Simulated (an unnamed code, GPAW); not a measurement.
# Cutoff, mesh and smearing for a 8-layer slab of Nb(100), part 2 of 3

How do cutoff, mesh, smearing and the dipole layer change the work function of a 8-layer slab of Nb(100)?

GPAW 26.7.0 and the unnamed code; unnamed-code plane waves; slab in vacuum with a dipole correction, relaxation (the session's first sound run).

So far, upper work function (eV): step 2 (relaxation) 3.61.

**3. The slab's potential**

The work function is the vacuum plateau of the electrostatic potential less the Fermi level; a dipole layer lets the two faces have plateaus of their own.

This step: GPAW, PAW setups; slab in vacuum (GPAW 26.7.0).

Input file run.py:

```python
import json
import numpy as np
from ase import Atoms
from gpaw import GPAW, PW

slab = Atoms(
    ['Nb', 'Nb', 'Nb', 'Nb', 'Nb', 'Nb', 'Nb', 'Nb'],
    positions=[
        [1.65000, 1.65000, 7.00000],
        [0.00000, 0.00000, 8.65000],
        [1.65000, 1.65000, 10.30000],
        [0.00000, 0.00000, 11.95000],
        [1.65000, 1.65000, 13.57433],
        [-0.00000, 0.00000, 15.28077],
        [1.65000, 1.65000, 16.93759],
        [-0.00000, 0.00000, 18.39618]],
    cell=[[3.3, 0.0, 0.0], [0.0, 3.3, 0.0], [0.0, 0.0, 25.55]],
    pbc=[True, True, False])

slab.calc = GPAW(mode=PW(400), xc='PBE', kpts={'size': (10, 10, 1), 'gamma': True},
                 occupations={'name': 'fermi-dirac', 'width': 0.1}, nbands='140%',
                 convergence={'density': 1e-05}, maxiter=200,
                 poissonsolver={'dipolelayer': 'xy'},
                 symmetry={'tolerance': 1e-3}, txt='slab.txt')
result = {}
energy = slab.get_potential_energy()
fermi = slab.calc.get_fermi_level()
v = slab.calc.get_electrostatic_potential().mean((0, 1)) - fermi
n = slab.calc.get_pseudo_density().mean((0, 1))
L = slab.cell[2, 2]
z = np.arange(len(v)) * L / len(v)
low, high = slab.positions[:, 2].min(), slab.positions[:, 2].max()
below, above = np.interp([low - 4.8, high + 4.8], z, v)
slopes = [np.interp(x, z, np.gradient(v, z)) for x in (low - 4.8, high + 4.8)]
eps = np.array([[slab.calc.get_eigenvalues(k, s) for k in range(len(slab.calc.get_ibz_k_points()))]
                for s in range(slab.calc.get_number_of_spins())]) - fermi
top, bottom = eps[eps < 0].max(), eps[eps > 0].min()
dipole = slab.get_dipole_moment()[2]
print(f'energy {energy:.4f} eV, Fermi level {fermi:.4f} eV, dipole {dipole:.5f} e A')
print(f'potential 4.8 A off the faces, from the Fermi level: lower {below:.4f} eV, upper {above:.4f} eV')
print(f'slope of the potential there: lower {slopes[0]:.5f}, upper {slopes[1]:.5f} eV/A')
print(f'nearest levels on the mesh: {top:.4f} and {bottom:.4f} eV')
print('magnetic moment', round(slab.get_magnetic_moment(), 3))
result.update(energy=energy, fermi=fermi, dipole=dipole, below=below, above=above, slopes=slopes, edges=[top, bottom],
              z=z.tolist(), v=v.tolist(), n=n.tolist(), positions=slab.positions.tolist(),
              forces=slab.get_forces(apply_constraint=False).tolist(), moments=slab.get_magnetic_moments().tolist())
json.dump(result, open('result.json', 'w'))
```

Launch:

```console
OMP_NUM_THREADS=1 OPENBLAS_NUM_THREADS=1 python run.py
```

Output:

```text
energy -79.4222 eV, Fermi level 4.2994 eV, dipole 0.00732 e A
potential 4.8 A off the faces, from the Fermi level: lower 3.7401 eV, upper 3.6181 eV
slope of the potential there: lower -0.00357, upper 0.00304 eV/A
nearest levels on the mesh: -0.0336 and 0.0015 eV
magnetic moment 0.0
```

Numbers from this step:

| Property | Result |
| --- | --- |
| dipole along the normal | 0.007319 e·Å |
| levels nearest the Fermi level on the mesh | -0.03361, 0.001454 eV from the Fermi level |
| upper work function | 3.618 eV |
| lower work function | 3.740 eV |

The electrostatic potential energy of an electron (without an applied field's), less the Fermi level, planar mean oscillates, so the rows of the table below give means over windows of 1.6 Å about each position, cut where the curve ends. Its maxima inside the range that stand out by 2 % of the span (Å: eV): 7.9: -6.36, 9.5: -6.35, 11.2: -6.39, 12.8: -6.60, 14.5: -5.68, 16.1: -6.32, 17.7: -9.24. Its minima: 7.0: -17.4, 8.6: -17.0, 10.3: -17.1, 11.9: -17.0, 13.5: -16.9, 15.3: -17.0, 16.9: -17.2, 18.4: -17.5.

The electrostatic potential energy of an electron (without an applied field's), less the Fermi level, planar mean by z; means over each step:

| z (Å) | electrostatic potential energy of an electron (without an applied field's), less the Fermi level, planar mean (eV) |
| --- | --- |
| 0.80 | 3.73 |
| 2.40 | 3.74 |
| 4.00 | 3.63 |
| 5.60 | 0.803 |
| 7.20 | -11.6 |
| 8.80 | -11.5 |
| 10.40 | -11.6 |
| 12.00 | -11.6 |
| 13.60 | -11.5 |
| 15.20 | -11.5 |
| 16.80 | -11.9 |
| 18.40 | -11.9 |
| 20.00 | 1.79 |
| 21.60 | 3.56 |
| 23.20 | 3.62 |
| 24.80 | 3.62 |

Pseudo valence density, planar mean against z:

| z (Å) | pseudo valence density, planar mean (e/Å³) |
| --- | --- |
| 2.5 | 7.7e-5 |
| 3.0 | 2.2e-4 |
| 3.5 | 6.2e-4 |
| 4.0 | 0.00173 |
| 4.5 | 0.00484 |
| 5.0 | 0.0133 |
| 5.5 | 0.0355 |
| 6.0 | 0.118 |
| 6.5 | 0.488 |
| 7.0 | 1.11 |
| 7.5 | 0.568 |
| 8.0 | 0.472 |
| 8.5 | 1.06 |
| 9.0 | 0.769 |
| 9.5 | 0.414 |
| 10.0 | 0.842 |
| 10.5 | 0.981 |
| 11.0 | 0.436 |
| 11.5 | 0.622 |
| 12.0 | 1.11 |
| 12.5 | 0.538 |
| 13.0 | 0.502 |
| 13.5 | 1.09 |
| 14.0 | 0.655 |
| 14.5 | 0.383 |
| 15.0 | 0.859 |
| 15.5 | 0.944 |
| 16.0 | 0.417 |
| 16.5 | 0.661 |
| 17.0 | 1.14 |
| 17.5 | 0.588 |
| 18.0 | 0.734 |
| 18.5 | 1.08 |
| 19.0 | 0.364 |
| 19.5 | 0.0907 |
| 20.0 | 0.0279 |
| 20.5 | 0.0102 |
| 21.0 | 0.00365 |
| 21.5 | 0.00125 |
| 22.0 | 4.4e-4 |
| 22.5 | 1.6e-4 |
| 23.0 | 5.3e-5 |

Force by atom:

| atom | x (eV/Å) | y (eV/Å) | z (eV/Å) | size |
| --- | --- | --- | --- | --- |
| Nb1 | 0.00 | 0.00 | 1.12 | 1.12 |
| Nb2 | 0.00 | 0.00 | -0.99 | 0.99 |
| Nb3 | 0.00 | 0.00 | -0.47 | 0.47 |
| Nb4 | 0.00 | 0.00 | 0.38 | 0.38 |
| Nb5 | 0.00 | 0.00 | 0.00 | 0.00 |
| Nb6 | 0.00 | 0.00 | 0.00 | 0.00 |
| Nb7 | 0.00 | 0.00 | 0.00 | 0.00 |
| Nb8 | 0.00 | 0.00 | -0.04 | 0.04 |

The potential is flat to 0.004 eV/Å where it is read, so the vacuum is wide enough. The geometry is the other program's minimum; here the largest force on a free atom is 0.045 eV/Å.

**4. Cutoff 200**

The cutoff limits how sharply the smooth valence waves can vary, which tells mostly near the atoms.

run.py, as its differences from that of step 3:

```diff
@@ -19,3 +19,3 @@
 
-slab.calc = GPAW(mode=PW(400), xc='PBE', kpts={'size': (10, 10, 1), 'gamma': True},
+slab.calc = GPAW(mode=PW(200), xc='PBE', kpts={'size': (10, 10, 1), 'gamma': True},
                  occupations={'name': 'fermi-dirac', 'width': 0.1}, nbands='140%',
```

Output:

```text
energy -75.6953 eV, Fermi level 4.3129 eV, dipole 0.00696 e A
potential 4.8 A off the faces, from the Fermi level: lower 3.7493 eV, upper 3.6244 eV
slope of the potential there: lower -0.00503, upper 0.00366 eV/A
nearest levels on the mesh: -0.0045 and 0.0342 eV
magnetic moment 0.0
```

The run finished. A setting was moved off its sound value on purpose, so it serves as a test and not as the result.

The fault put into the input: a cutoff under that of the base run: the energy of the cell lies 3.7 eV from the base value (ecut = 200).

Side by side:

| quantity | this run | sound run | difference |
| --- | --- | --- | --- |
| dipole along the normal (e·Å) | 0.0069648 | 0.0073189 | -3.5e-4 |
| upper work function (eV) | 3.6244 | 3.6181 | 0.00635 |
| lower work function (eV) | 3.7493 | 3.7401 | 0.00912 |

**5. Cutoff 300**

The cutoff limits how sharply the smooth valence waves can vary, which tells mostly near the atoms.

run.py, as its differences from that of step 4:

```diff
@@ -19,3 +19,3 @@
 
-slab.calc = GPAW(mode=PW(200), xc='PBE', kpts={'size': (10, 10, 1), 'gamma': True},
+slab.calc = GPAW(mode=PW(300), xc='PBE', kpts={'size': (10, 10, 1), 'gamma': True},
                  occupations={'name': 'fermi-dirac', 'width': 0.1}, nbands='140%',
```

Output:

```text
energy -78.8109 eV, Fermi level 4.3023 eV, dipole 0.00742 e A
potential 4.8 A off the faces, from the Fermi level: lower 3.7435 eV, upper 3.6215 eV
slope of the potential there: lower -0.00363, upper 0.00330 eV/A
nearest levels on the mesh: -0.0342 and 0.0030 eV
magnetic moment 0.0
```

The run finished. A setting was moved off its sound value on purpose, so it serves as a test and not as the result.

The fault put into the input: a cutoff under that of the base run: the energy of the cell lies 0.61 eV from the base value (ecut = 300).

The two runs compared:

| quantity | this run | sound run | difference |
| --- | --- | --- | --- |
| dipole along the normal (e·Å) | 0.0074227 | 0.0073189 | 1.0e-4 |
| upper work function (eV) | 3.6215 | 3.6181 | 0.00344 |
| lower work function (eV) | 3.7435 | 3.7401 | 0.00341 |

**6. Cutoff 700: ecut = 700**

The cutoff limits how sharply the smooth valence waves can vary, which tells mostly near the atoms.

run.py, as its differences from that of step 5:

```diff
@@ -19,3 +19,3 @@
 
-slab.calc = GPAW(mode=PW(300), xc='PBE', kpts={'size': (10, 10, 1), 'gamma': True},
+slab.calc = GPAW(mode=PW(700), xc='PBE', kpts={'size': (10, 10, 1), 'gamma': True},
                  occupations={'name': 'fermi-dirac', 'width': 0.1}, nbands='140%',
```

Output:

```text
energy -79.5350 eV, Fermi level 4.2992 eV, dipole 0.00736 e A
potential 4.8 A off the faces, from the Fermi level: lower 3.7399 eV, upper 3.6181 eV
slope of the potential there: lower -0.00352, upper 0.00310 eV/A
nearest levels on the mesh: -0.0338 and 0.0017 eV
magnetic moment 0.0
```

Numbers from this step:

```
dipole along the normal                    : 0.007361 e·Å
levels nearest the Fermi level on the mesh : -0.03380, 0.001737 eV from the Fermi level
```

The electrostatic potential energy of an electron (without an applied field's), less the Fermi level, planar mean oscillates, so the rows of the table below give means over windows of 1.68 Å about each position, cut where the curve ends. Its maxima inside the range that stand out by 2 % of the span (Å: eV): 7.8: -6.31, 9.5: -6.37, 11.1: -6.33, 12.8: -6.60, 14.5: -5.62, 16.1: -6.28, 17.6: -9.24. Its minima: 6.9: -17.2, 8.6: -17.0, 10.3: -17.1, 12.0: -17.0, 13.6: -17.0, 15.3: -17.1, 16.9: -17.2, 18.4: -17.6.

Table of electrostatic potential energy of an electron (without an applied field's), less the Fermi level, planar mean by z; means over each step:

z (Å), electrostatic potential energy of an electron (without an applied field's), less the Fermi level, planar mean (eV) and a bar from the least value:
```
     0.84        3.7 ##############################
     2.52        3.7 ##############################
     4.20        3.6 ##############################
     5.88       -1.6 #####################
     7.56      -11.6 ####
     9.24      -11.5 ####
    10.92      -11.5 ####
    12.60      -11.7 ####
    14.28      -10.9 #####
    15.96      -11.5 ####
    17.64      -13.8 
    19.32       -3.7 #################
    21.00        3.4 #############################
    22.68        3.6 ##############################
    24.36        3.6 ##############################
```

The pseudo valence density, planar mean oscillates, so the rows of the table below give means over windows of 1.6 Å about each position, cut where the curve ends. Its maxima inside the range that stand out by 2 % of the span (Å: e/Å³): 7.0: 1.13, 8.6: 1.15, 10.2: 1.13, 12.0: 1.16, 13.6: 1.16, 15.3: 1.14, 16.9: 1.18, 18.4: 1.15. Its minima: 7.8: 0.407, 9.4: 0.402, 11.2: 0.402, 12.8: 0.412, 14.4: 0.375, 16.1: 0.395, 17.7: 0.518.

The pseudo valence density, planar mean by z; means over each step:

| z (Å) | pseudo valence density, planar mean (e/Å³) |
| --- | --- |
| 2.40 | 9.5e-5 |
| 4.00 | 0.00262 |
| 5.60 | 0.0832 |
| 7.20 | 0.705 |
| 8.80 | 0.734 |
| 10.40 | 0.733 |
| 12.00 | 0.737 |
| 13.60 | 0.730 |
| 15.20 | 0.723 |
| 16.80 | 0.756 |
| 18.40 | 0.715 |
| 20.00 | 0.0493 |
| 21.60 | 0.00159 |
| 23.20 | 5.5e-5 |

Force by atom:

| atom | x (eV/Å) | y (eV/Å) | z (eV/Å) | size |
| --- | --- | --- | --- | --- |
| Nb1 | 0.00 | 0.00 | 1.12 | 1.12 |
| Nb2 | 0.00 | 0.00 | -0.99 | 0.99 |
| Nb3 | 0.00 | 0.00 | -0.47 | 0.47 |
| Nb4 | 0.00 | 0.00 | 0.39 | 0.39 |
| Nb5 | 0.00 | 0.00 | 0.00 | 0.00 |
| Nb6 | 0.00 | 0.00 | 0.00 | 0.00 |
| Nb7 | 0.00 | 0.00 | 0.00 | 0.00 |
| Nb8 | 0.00 | 0.00 | -0.05 | 0.05 |

The upper face's work function is 3.618 eV, against 3.618 eV in the first plane-wave PBE run at this geometry.

**7. K mesh 3×3**

The mesh in the plane samples the bands: a metal's Fermi level needs it dense, and band edges must lie on it.

run.py, as its differences from that of step 6:

```diff
@@ -19,3 +19,3 @@
 
-slab.calc = GPAW(mode=PW(700), xc='PBE', kpts={'size': (10, 10, 1), 'gamma': True},
+slab.calc = GPAW(mode=PW(400), xc='PBE', kpts={'size': (3, 3, 1), 'gamma': True},
                  occupations={'name': 'fermi-dirac', 'width': 0.1}, nbands='140%',
```

Output:

```text
energy -78.8801 eV, Fermi level 4.2980 eV, dipole 0.00665 e A
potential 4.8 A off the faces, from the Fermi level: lower 3.7677 eV, upper 3.6569 eV
slope of the potential there: lower -0.00296, upper 0.00243 eV/A
nearest levels on the mesh: -0.1097 and 0.0255 eV
magnetic moment 0.0
```

The run finished with changed settings (kpts = [3, 3]); it serves as a test.

Side by side:

| quantity | this run | sound run | difference |
| --- | --- | --- | --- |
| dipole along the normal (e·Å) | 0.0066470 | 0.0073189 | -6.7e-4 |
| upper work function (eV) | 3.6569 | 3.6181 | 0.0388 |
| lower work function (eV) | 3.7677 | 3.7401 | 0.0275 |

The two runs differ clearly in the upper work function: 3.66 eV against 3.62 eV.

**8. K mesh 6×6**

The mesh in the plane samples the bands: a metal's Fermi level needs it dense, and band edges must lie on it.

run.py, as its differences from that of step 7:

```diff
@@ -19,3 +19,3 @@
 
-slab.calc = GPAW(mode=PW(400), xc='PBE', kpts={'size': (3, 3, 1), 'gamma': True},
+slab.calc = GPAW(mode=PW(400), xc='PBE', kpts={'size': (6, 6, 1), 'gamma': True},
                  occupations={'name': 'fermi-dirac', 'width': 0.1}, nbands='140%',
```

Output:

```text
energy -79.4068 eV, Fermi level 4.3008 eV, dipole 0.00676 e A
potential 4.8 A off the faces, from the Fermi level: lower 3.7388 eV, upper 3.6260 eV
slope of the potential there: lower -0.00345, upper 0.00293 eV/A
nearest levels on the mesh: -0.0030 and 0.0389 eV
magnetic moment 0.0
```

The run finished with changed settings (kpts = [6, 6]); it serves as a test.

Side by side:

| quantity | this run | sound run | difference |
| --- | --- | --- | --- |
| dipole along the normal (e·Å) | 0.0067592 | 0.0073189 | -5.6e-4 |
| upper work function (eV) | 3.6260 | 3.6181 | 0.00793 |
| lower work function (eV) | 3.7388 | 3.7401 | -0.00137 |

**9. K mesh 15×15: kpts = [15, 15]**

The mesh in the plane samples the bands: a metal's Fermi level needs it dense, and band edges must lie on it.

run.py, as its differences from that of step 8:

```diff
@@ -19,3 +19,3 @@
 
-slab.calc = GPAW(mode=PW(400), xc='PBE', kpts={'size': (6, 6, 1), 'gamma': True},
+slab.calc = GPAW(mode=PW(400), xc='PBE', kpts={'size': (15, 15, 1), 'gamma': True},
                  occupations={'name': 'fermi-dirac', 'width': 0.1}, nbands='140%',
```

Output:

```text
energy -79.4184 eV, Fermi level 4.3045 eV, dipole 0.00752 e A
potential 4.8 A off the faces, from the Fermi level: lower 3.7383 eV, upper 3.6129 eV
slope of the potential there: lower -0.00358, upper 0.00304 eV/A
nearest levels on the mesh: -0.0097 and 0.0002 eV
magnetic moment 0.0
```

This step gave:

* dipole along the normal: 0.007523 e·Å
* levels nearest the Fermi level on the mesh: -0.009714, 1.74e-4 eV from the Fermi level
* upper work function: 3.613 eV
* lower work function: 3.738 eV

The electrostatic potential energy of an electron (without an applied field's), less the Fermi level, planar mean oscillates, so the rows of the table below give means over windows of 1.6 Å about each position, cut where the curve ends. Its maxima inside the range that stand out by 2 % of the span (Å: eV): 7.9: -6.36, 9.5: -6.36, 11.2: -6.40, 12.8: -6.61, 14.5: -5.70, 16.1: -6.33, 17.7: -9.25. Its minima: 7.0: -17.4, 8.6: -17.0, 10.3: -17.1, 11.9: -17.0, 13.5: -16.9, 15.3: -17.0, 16.9: -17.2, 18.4: -17.5.

The electrostatic potential energy of an electron (without an applied field's), less the Fermi level, planar mean by z; means over each step:

| z (Å) | electrostatic potential energy of an electron (without an applied field's), less the Fermi level, planar mean (eV) |
| --- | --- |
| 0.80 | 3.73 |
| 2.40 | 3.74 |
| 4.00 | 3.63 |
| 5.60 | 0.800 |
| 7.20 | -11.6 |
| 8.80 | -11.5 |
| 10.40 | -11.6 |
| 12.00 | -11.6 |
| 13.60 | -11.5 |
| 15.20 | -11.5 |
| 16.80 | -11.9 |
| 18.40 | -11.9 |
| 20.00 | 1.79 |
| 21.60 | 3.55 |
| 23.20 | 3.61 |
| 24.80 | 3.62 |

The upper face's work function is 3.613 eV, against 3.618 eV in the first plane-wave PBE run at this geometry.

**10. Scheme Fermi-Dirac, smearing 0.3**

Smearing changes the occupations near the Fermi level, and with them the level itself. Smearing helps the SCF of a metal converge, but it blurs occupations at band edges near the Fermi level.

run.py, as its differences from that of step 9:

```diff
@@ -19,4 +19,4 @@
 
-slab.calc = GPAW(mode=PW(400), xc='PBE', kpts={'size': (15, 15, 1), 'gamma': True},
-                 occupations={'name': 'fermi-dirac', 'width': 0.1}, nbands='140%',
+slab.calc = GPAW(mode=PW(400), xc='PBE', kpts={'size': (10, 10, 1), 'gamma': True},
+                 occupations={'name': 'fermi-dirac', 'width': 0.3}, nbands='140%',
                  convergence={'density': 1e-05}, maxiter=200,
```

Output:

```text
energy -79.4432 eV, Fermi level 4.2865 eV, dipole 0.00348 e A
potential 4.8 A off the faces, from the Fermi level: lower 3.7950 eV, upper 3.7368 eV
slope of the potential there: lower -0.00402, upper 0.00371 eV/A
nearest levels on the mesh: -0.0190 and 0.0173 eV
magnetic moment 0.0
```

This step gave:

* dipole along the normal: 0.003475 e·Å
* levels nearest the Fermi level on the mesh: -0.01900, 0.01729 eV from the Fermi level
* upper work function: 3.737 eV
* lower work function: 3.795 eV

(Continued in part 3 of 3.)

[Logs are printed without paths, hosts, clocks, repeated set-up lines and the standing remarks that a program may print on its own settings, such as how far it seeks lower states.]

[Hosts, paths, dates, database ids (printed as entryN), source tags and the programs' standing remarks are cut or masked in the printed files.]
